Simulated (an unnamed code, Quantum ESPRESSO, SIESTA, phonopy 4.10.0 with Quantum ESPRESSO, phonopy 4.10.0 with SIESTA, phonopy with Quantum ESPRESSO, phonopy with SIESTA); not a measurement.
# CdH2 (Fm-3m): converging finite-displacement phonons

Which setting is enough for the force constants of CdH2 (Fm-3m)?

Main program and level: Quantum ESPRESSO 7.5; DFT PBE, plane waves, GBRV ultrasoft pseudopotentials (first level).

Most raw output is cut from this account.

The structure was built from a prototype and need not be the compound's stable phase.

## 1. Set-up

It takes space group Fm-3m (No. 225, cubic). The conventional cell has a = 5.477 Å, b = 5.477 Å, c = 5.477 Å, α = 90.00°, β = 90.00°, γ = 90.00°. Cd has 8 H at 2.37 Å nearest. Nearest to H lie 4 Cd at 2.37 Å. Farther neighbours are not listed.

## 2. A probe with smearing

A cheap run with smearing and empty bands tells whether the crystal has a gap, which sets the smearing width and the k meshes later on.

This step: DFT PBE, scalar-relativistic, plane waves, PAW; PAW set soft_1 (unnamed code).

The input, input.yaml:

```yaml
crystal:
  lattice:
    - [-2.73854553, 0.0, 2.73854553]
    - [0.0, 2.73854553, 2.73854553]
    - [-2.73854553, 2.73854553, 0.0]
  atoms:
    - { symbol: Cd, position: [0.0, 0.0, 0.0] }
    - { symbol: H, position: [0.75, 0.75, 0.75] }
    - { symbol: H, position: [0.25, 0.25, 0.25] }
kpoints:
  mp_grid: { grid: [6, 6, 6] }
hamiltonian:
  xc: pbe
  pseudopotentials: { kind: paw, paw: { folder: soft_1 } }
scf:
  occupations: { method: gaussian, width: 0.1 }
output:
  forces: true
  stress: true
  eigenvalues: true
```

Run with:

```
$ dft run input.yaml --threads 4 --pin off --max-ram 9216MiB --backend cpu --events-out ev --progress --plain --runs-dir out
```

The job ended after 0.89 s (4 threads of Arm Neoverse V1, shared host; peak memory 0.27 GiB).

Worked out from the results:

```
pressure          : -8.004 GPa
volume per atom   : 13.69 Å³
gap on the k-mesh : 0 eV
```

No gap opens on this mesh, so smearing is kept; the start stands at -8.0 GPa.

## 3. The level's own cell, Quantum ESPRESSO PBE

A level has its own equilibrium cell, which is sought here; levels that aren't relaxed below take the first one's cell. Plane waves with GBRV ultrasoft potentials: the basis doesn't move with the atoms and converges with the cutoff.

This step: DFT PBE, plane waves, GBRV ultrasoft pseudopotentials (Quantum ESPRESSO 7.5).

The input, relax.py:

```python
import os
import numpy as np
from ase.io import read, write
from ase.calculators.espresso import Espresso, EspressoProfile
from ase.constraints import FixSymmetry
from ase.optimize import BFGS
from ase.filters import FrechetCellFilter

def calculator(label):
    return Espresso(profile=EspressoProfile(command='mpirun -n 4 pw.x -nk 4', pseudo_dir=os.path.abspath('pseudo')), directory=label,
                    pseudopotentials={'Cd': 'Cd.upf', 'H': 'H.upf'}, kpts=(14, 14, 14),
                    input_data=dict(ecutwfc=54.0, ecutrho=324.0, occupations='smearing', smearing='fd', degauss=0.00735, conv_thr=1e-10,
                                    mixing_beta=0.7, electron_maxstep=200, tprnfor=True, tstress=True, disk_io='none'))

atoms = read('POSCAR')
atoms.set_constraint(FixSymmetry(atoms, symprec=1e-3))
atoms.calc = calculator('relax')
opt = BFGS(FrechetCellFilter(atoms), trajectory='relax.traj')
if not opt.run(fmax=0.002, steps=80):
    raise RuntimeError('relaxation not converged')
print('cell', atoms.cell.cellpar().round(4), 'volume per atom', round(atoms.get_volume() / len(atoms), 4))
```

The input, POSCAR:

```
Cd H 
 1.0000000000000000
    -2.7385455300000001    0.0000000000000000    2.7385455300000001
     0.0000000000000000    2.7385455300000001    2.7385455300000001
    -2.7385455300000001    2.7385455300000001    0.0000000000000000
 Cd  H  
   1   2
Direct
 -0.0000000000000000  0.0000000000000000 -0.0000000000000000
  0.7500000000000001  0.7500000000000001  0.7500000000000001
  0.2500000000000000  0.2500000000000000  0.2500000000000000
```

Run with:

```
$ python relax.py
```

The steps of the relaxation:

| step | energy less that of the first step (eV) | volume (Å³) |
| --- | --- | --- |
| 1 | 0.0000 | 41.08 |
| 2 | -0.0201 | 40.65 |
| 3 | -0.2184 | 33.28 |
| 4 | -0.2160 | 32.78 |
| 5 | -0.2167 | 32.89 |

| conventional cell, symmetrised | before | after | change |
| --- | --- | --- | --- |
| a (Å) | 5.477 | 5.086 | -7.1 % |
| b (Å) | 5.477 | 5.086 | -7.1 % |
| c (Å) | 5.477 | 5.086 | -7.1 % |
| volume (Å³/atom) | 13.69 | 10.96 | -19.9 % |

Final coordinates:

```
Cd H
1.0
    -2.54297    0.00000    2.54297
     0.00000    2.54297    2.54297
    -2.54297    2.54297    0.00000
Cd H
1 2
Direct
  0.00000 0.00000 0.00000
  0.75000 0.75000 0.75000
  0.25000 0.25000 0.25000
```

Worked out from the results:

```
volume per atom : 10.96 Å³
```

The cutoff is raised for this step, since the stress converges more slowly than the forces and a low one would shrink the cell.

## 4. Displaced cells, Quantum ESPRESSO PBE (own cell)

At the zone centre all cells move alike, so single atoms of the unit cell are moved, by 0.02 Å along the few directions that symmetry leaves unlike. A plane-wave run of another program serves as the yardstick of the series.

The input, forces.py:

```python
import os
import numpy as np
from ase.io import read, write
from ase.calculators.espresso import Espresso, EspressoProfile
from glob import glob

def calculator(label):
    return Espresso(profile=EspressoProfile(command='mpirun -n 4 pw.x -nk 4', pseudo_dir=os.path.abspath('pseudo')), directory=label,
                    pseudopotentials={'Cd': 'Cd.upf', 'H': 'H.upf'}, kpts=(14, 14, 14),
                    input_data=dict(ecutwfc=40.0, ecutrho=240.0, occupations='smearing', smearing='fd', degauss=0.00735, conv_thr=1e-10,
                                    mixing_beta=0.7, electron_maxstep=200, tprnfor=True, tstress=False, disk_io='none'))

forces = []
for name in sorted(glob('POSCAR-*')):
    atoms = read(name, format='vasp')
    atoms.calc = calculator(name.replace('POSCAR', 'disp'))
    forces.append(atoms.get_forces())
    print(name, 'energy', round(atoms.get_potential_energy(), 6), 'eV  largest force', round(float(abs(forces[-1]).max()), 5), 'eV/A', flush=True)
np.save('forces.npy', np.array(forces))
```

The input, POSCAR:

```
Cd H 
 1.0000000000000000
    -2.5429700000000004    0.0000000000000000    2.5429700000000008
     0.0000000000000000    2.5429700000000004    2.5429700000000013
    -2.5429700000000004    2.5429700000000000    0.0000000000000000
 Cd  H  
   1   2
Direct
  0.0000000000000000  0.0000000000000000  0.0000000000000000
  0.7499999999999999  0.7500000000000001  0.7500000000000000
  0.2499999999999999  0.2500000000000001  0.2500000000000000
```

The input, displace.py:

```python
import phonopy
from phonopy.interface.calculator import read_crystal_structure, write_supercells_with_displacements

cell, info = read_crystal_structure('POSCAR', interface_mode='vasp')
ph = phonopy.Phonopy(cell, supercell_matrix=[1, 1, 1], primitive_matrix='P')
ph.generate_displacements(distance=0.02)
write_supercells_with_displacements('vasp', ph.supercell, ph.supercells_with_displacements)
ph.save('phonopy_disp.yaml')
print(len(ph.supercells_with_displacements), 'displaced supercells of', len(ph.supercell), 'atoms')
```

Run with:

```
$ python displace.py
$ python forces.py
```

Hardware: 4 MPI ranks.

The largest force components lie between 0.0081 and 0.013 eV/Å. The forces are taken at 40 Ry, well under the cutoff of the relaxation, so they carry a larger basis error.

## 5. Force constants by phonopy, Quantum ESPRESSO PBE (own cell)

Forces over shifts give the constants, symmetry fills in the rest, and the drift of the forces is removed so that the acoustic modes vanish at Γ.

The input, phonons.py:

```python
import numpy as np
import phonopy

ph = phonopy.load('phonopy_disp.yaml', produce_fc=False, is_nac=False)
f = np.load('forces.npy')
ph.forces = f - f.mean(axis=1, keepdims=True)
ph.produce_force_constants()
ph.symmetrize_force_constants()
ph.run_qpoints([[0, 0, 0]])
print('THz', np.round(ph.qpoints.frequencies[0], 3))
ph.set_irreps([0, 0, 0], degeneracy_tolerance=0.05)
ph.show_irreps()
```

Run with:

```
$ python phonons.py
```

Numbers from this step:

* highest optical zone-centre mode (no LO-TO term): 633.9 cm⁻¹
* lowest optical zone-centre mode: -279.7 cm⁻¹

No LO-TO term; unit eigenvectors of the mass-weighted matrix. The modes at Γ (shares of kinetic energy by element, %) (negative means imaginary):

| mode | frequency (cm⁻¹) | symmetry | Cd % | H % |
| --- | --- | --- | --- | --- |
| 1 | -279.7 | T1u | 2 | 98 |
| 2 | -279.7 | T1u | 2 | 98 |
| 3 | -279.7 | T1u | 2 | 98 |
| 4 | 0.0 | T1u | 98 | 2 |
| 5 | 0.0 | T1u | 98 | 2 |
| 6 | 0.0 | T1u | 98 | 2 |
| 7 | 633.9 | T2g | 0 | 100 |
| 8 | 633.9 | T2g | 0 | 100 |
| 9 | 633.9 | T2g | 0 | 100 |

Displacements in mode 1 (-279.7 cm⁻¹), the largest set to 1:
```
Cd1  0.00  0.00 -0.02
H2   0.00  0.00  1.00
H3   0.00  0.00  1.00
```

Displacements in mode 9 (633.9 cm⁻¹), the largest set to 1:
```
Cd1  0.00  0.00  0.00
H2   0.00 -0.02  1.00
H3   0.00  0.02 -1.00
```

The lowest optical mode at Γ is imaginary, 280i cm⁻¹.

## 6. Forces on displaced atoms, cutoff 600 Ry

The cutoff sets the plane-wave basis or, with atomic orbitals, the real-space grid on which the energy ripples as atoms move; second derivatives magnify both errors, so it is scanned. Strictly confined atomic orbitals (DZP) keep the basis small; forces then carry an error of the basis and a ripple from the real-space grid.

This step: DFT PBE, numerical atomic orbitals (DZP), PseudoDojo norm-conserving pseudopotentials converted to PSML (SIESTA 5.4.2).

The input, forces.py:

```python
import os
import numpy as np
from ase.io import read, write
from ase.units import Rydberg
from ase.calculators.siesta import Siesta
from ase.calculators.siesta.parameters import Species
from glob import glob

def calculator(label):
    return Siesta(label='siesta', directory=label, command='mpirun -n 4 siesta < PREFIX.fdf > PREFIX.out', xc='PBE', basis_set='DZP',
                  energy_shift=0.005 * Rydberg, mesh_cutoff=600 * Rydberg, spin='non-polarized', pseudo_path=os.path.abspath('pseudo'), symlink_pseudos=True,
                  species=[Species(symbol=e, basis_set='DZP', pseudopotential=e + '.psml') for e in ['Cd', 'H']],
                  fdf_arguments={'kgrid.MonkhorstPack': ['14 0 0 0.0', '0 14 0 0.0', '0 0 14 0.0'], 'SCF.DM.Tolerance': 1e-6, 'MaxSCFIterations': 200, 'SCF.MustConverge': True,
                                 'ElectronicTemperature': '0.1 eV', 'SCF.Mixer.Weight': 0.2, 'SCF.Mixer.History': 8, 'Diag.ParallelOverK': True})

forces = []
for name in sorted(glob('POSCAR-*')):
    atoms = read(name, format='vasp')
    atoms.calc = calculator(name.replace('POSCAR', 'disp'))
    forces.append(atoms.get_forces())
    print(name, 'energy', round(atoms.get_potential_energy(), 6), 'eV  largest force', round(float(abs(forces[-1]).max()), 5), 'eV/A', flush=True)
np.save('forces.npy', np.array(forces))
```

POSCAR is that of step 4.

displace.py is that of step 4.

Run with:

```
$ python displace.py
$ python forces.py
```

Hardware: 4 MPI ranks.

The largest force components lie between 0.012 and 0.016 eV/Å.

## 7. From forces to phonons, cutoff 600 Ry

phonons.py is that of step 5.

Run with:

```
$ python phonons.py
```

The highest optical mode goes from 634 cm⁻¹ in the first run to 695 cm⁻¹ in the same cell.

## 8. The two compared: Quantum ESPRESSO PBE GBRV ultrasoft 40 (own cell) and SIESTA PBE DZP, grid 600 Ry

Both runs label their modes, so like is set beside like.

Numbers from this step:

```yaml
root_mean_square_difference: 60.14 cm⁻¹
largest_difference: 61.01 cm⁻¹
```

Optical modes, paired by symmetry label. Frequencies side by side, by row:

| q (reciprocal lattice) | mode | Quantum ESPRESSO PBE GBRV ultrasoft 40 (own cell) (cm⁻¹) | SIESTA PBE DZP, grid 600 Ry (cm⁻¹) |
| --- | --- | --- | --- |
| 0 0 0 | 1 | -279.7 | -338.9 |
| 0 0 0 | 2 | -279.7 | -338.9 |
| 0 0 0 | 3 | -279.7 | -338.9 |
| 0 0 0 | 7 | 633.9 | 694.9 |
| 0 0 0 | 8 | 633.9 | 694.9 |
| 0 0 0 | 9 | 633.9 | 694.9 |

The largest difference on the solved modes is 61.0 cm⁻¹, 9.6 % of the first level's highest frequency, on a mode that goes from 634 to 695 cm⁻¹.

## 9. Forces on displaced atoms, cutoff 80 Ry

forces.py, as its differences from that of step 6:

```diff
@@ -10,3 +10,3 @@
     return Siesta(label='siesta', directory=label, command='mpirun -n 4 siesta < PREFIX.fdf > PREFIX.out', xc='PBE', basis_set='DZP',
-                  energy_shift=0.005 * Rydberg, mesh_cutoff=600 * Rydberg, spin='non-polarized', pseudo_path=os.path.abspath('pseudo'), symlink_pseudos=True,
+                  energy_shift=0.005 * Rydberg, mesh_cutoff=80 * Rydberg, spin='non-polarized', pseudo_path=os.path.abspath('pseudo'), symlink_pseudos=True,
                   species=[Species(symbol=e, basis_set='DZP', pseudopotential=e + '.psml') for e in ['Cd', 'H']],
```

POSCAR is that of step 6.

displace.py is that of step 6.

Run with:

```
$ python displace.py
$ python forces.py
```

The largest force components lie between 0.025 and 0.061 eV/Å. The forces don't sum to zero: up to 0.051 eV/Å is left over, a ripple of the grid that the frequencies inherit.

## 10. Force constants by phonopy, cutoff 80 Ry

phonons.py is that of step 7.

Run with:

```
$ python phonons.py
```

The highest optical mode goes from 634 cm⁻¹ in the first run to 883 cm⁻¹ in the same cell.

## 11. Side by side: Quantum ESPRESSO PBE GBRV ultrasoft 40 (own cell) and SIESTA PBE DZP, grid 80 Ry

Numbers from this step:

```yaml
root_mean_square_difference: 252.4 cm⁻¹
largest_difference: 255.1 cm⁻¹
```

Optical modes, paired by symmetry label. Frequencies side by side, by row:

| q (reciprocal lattice) | mode | Quantum ESPRESSO PBE GBRV ultrasoft 40 (own cell) (cm⁻¹) | SIESTA PBE DZP, grid 80 Ry (cm⁻¹) |
| --- | --- | --- | --- |
| 0 0 0 | 1 | -279.7 | -534.8 |
| 0 0 0 | 2 | -279.7 | -534.8 |
| 0 0 0 | 3 | -279.7 | -534.8 |
| 0 0 0 | 7 | 633.9 | 883.5 |
| 0 0 0 | 8 | 633.9 | 883.5 |
| 0 0 0 | 9 | 633.9 | 883.5 |

The largest difference on the solved modes is 255.1 cm⁻¹, 40 % of the first level's highest frequency, on a mode that goes from 280i to 535i cm⁻¹.

## 12. Displaced cells, cutoff 150 Ry

forces.py, as its differences from that of step 9:

```diff
@@ -10,3 +10,3 @@
     return Siesta(label='siesta', directory=label, command='mpirun -n 4 siesta < PREFIX.fdf > PREFIX.out', xc='PBE', basis_set='DZP',
-                  energy_shift=0.005 * Rydberg, mesh_cutoff=80 * Rydberg, spin='non-polarized', pseudo_path=os.path.abspath('pseudo'), symlink_pseudos=True,
+                  energy_shift=0.005 * Rydberg, mesh_cutoff=150 * Rydberg, spin='non-polarized', pseudo_path=os.path.abspath('pseudo'), symlink_pseudos=True,
                   species=[Species(symbol=e, basis_set='DZP', pseudopotential=e + '.psml') for e in ['Cd', 'H']],
```

POSCAR is that of step 9.

displace.py is that of step 9.

Run with:

```
$ python displace.py
$ python forces.py
```

Hardware: 4 MPI ranks.

The largest force components lie between 0.0088 and 0.016 eV/Å. The forces don't sum to zero: up to 0.0028 eV/Å is left over, a ripple of the grid that the frequencies inherit.

## 13. Force constants by phonopy, cutoff 150 Ry

phonons.py is that of step 10.

Run with:

```
$ python phonons.py
```

The highest optical mode goes from 634 cm⁻¹ in the first run to 717 cm⁻¹ in the same cell.

## 14. The two compared: Quantum ESPRESSO PBE GBRV ultrasoft 40 (own cell) and SIESTA PBE DZP, grid 150 Ry

Numbers from this step:

| Quantity | Value |
| --- | --- |
| root-mean-square difference | 63.15 cm⁻¹ |
| largest difference | 83.5 cm⁻¹ |

Optical modes, paired by symmetry label. Frequencies side by side, by row:

| q (reciprocal lattice) | mode | Quantum ESPRESSO PBE GBRV ultrasoft 40 (own cell) (cm⁻¹) | SIESTA PBE DZP, grid 150 Ry (cm⁻¹) |
| --- | --- | --- | --- |
| 0 0 0 | 1 | -279.7 | -311.4 |
| 0 0 0 | 2 | -279.7 | -311.4 |
| 0 0 0 | 3 | -279.7 | -311.4 |
| 0 0 0 | 7 | 633.9 | 717.4 |
| 0 0 0 | 8 | 633.9 | 717.4 |
| 0 0 0 | 9 | 633.9 | 717.4 |

The largest difference on the solved modes is 83.5 cm⁻¹, 13 % of the first level's highest frequency, on a mode that goes from 634 to 717 cm⁻¹.

## 15. Displaced cells, cutoff 250 Ry

forces.py, as its differences from that of step 12:

```diff
@@ -10,3 +10,3 @@
     return Siesta(label='siesta', directory=label, command='mpirun -n 4 siesta < PREFIX.fdf > PREFIX.out', xc='PBE', basis_set='DZP',
-                  energy_shift=0.005 * Rydberg, mesh_cutoff=150 * Rydberg, spin='non-polarized', pseudo_path=os.path.abspath('pseudo'), symlink_pseudos=True,
+                  energy_shift=0.005 * Rydberg, mesh_cutoff=250 * Rydberg, spin='non-polarized', pseudo_path=os.path.abspath('pseudo'), symlink_pseudos=True,
                   species=[Species(symbol=e, basis_set='DZP', pseudopotential=e + '.psml') for e in ['Cd', 'H']],
```

POSCAR is that of step 12.

displace.py is that of step 12.

Run with:

```
$ python displace.py
$ python forces.py
```

The largest force components lie between 0.012 and 0.016 eV/Å.

## 16. From forces to phonons, cutoff 250 Ry

phonons.py is that of step 13.

Run with:

```
$ python phonons.py
```

The highest optical mode goes from 634 cm⁻¹ in the first run to 713 cm⁻¹ in the same cell.

## 17. The two compared: Quantum ESPRESSO PBE GBRV ultrasoft 40 (own cell) and SIESTA PBE DZP, grid 250 Ry

Numbers from this step:

| Property | Result |
| --- | --- |
| root-mean-square difference | 71.68 cm⁻¹ |
| largest difference | 79.44 cm⁻¹ |

(Part 1 of 2 ends here.)

[Host names and launcher messages were left out of these logs when they were recorded.]

[Logs are printed without paths, hosts, clocks, repeated set-up lines and the standing remarks that a program may print on its own settings, such as how far it seeks lower states.]

[Hosts, paths, dates, database ids (printed as entryN), source tags and the programs' standing remarks are cut or masked in the printed files.]
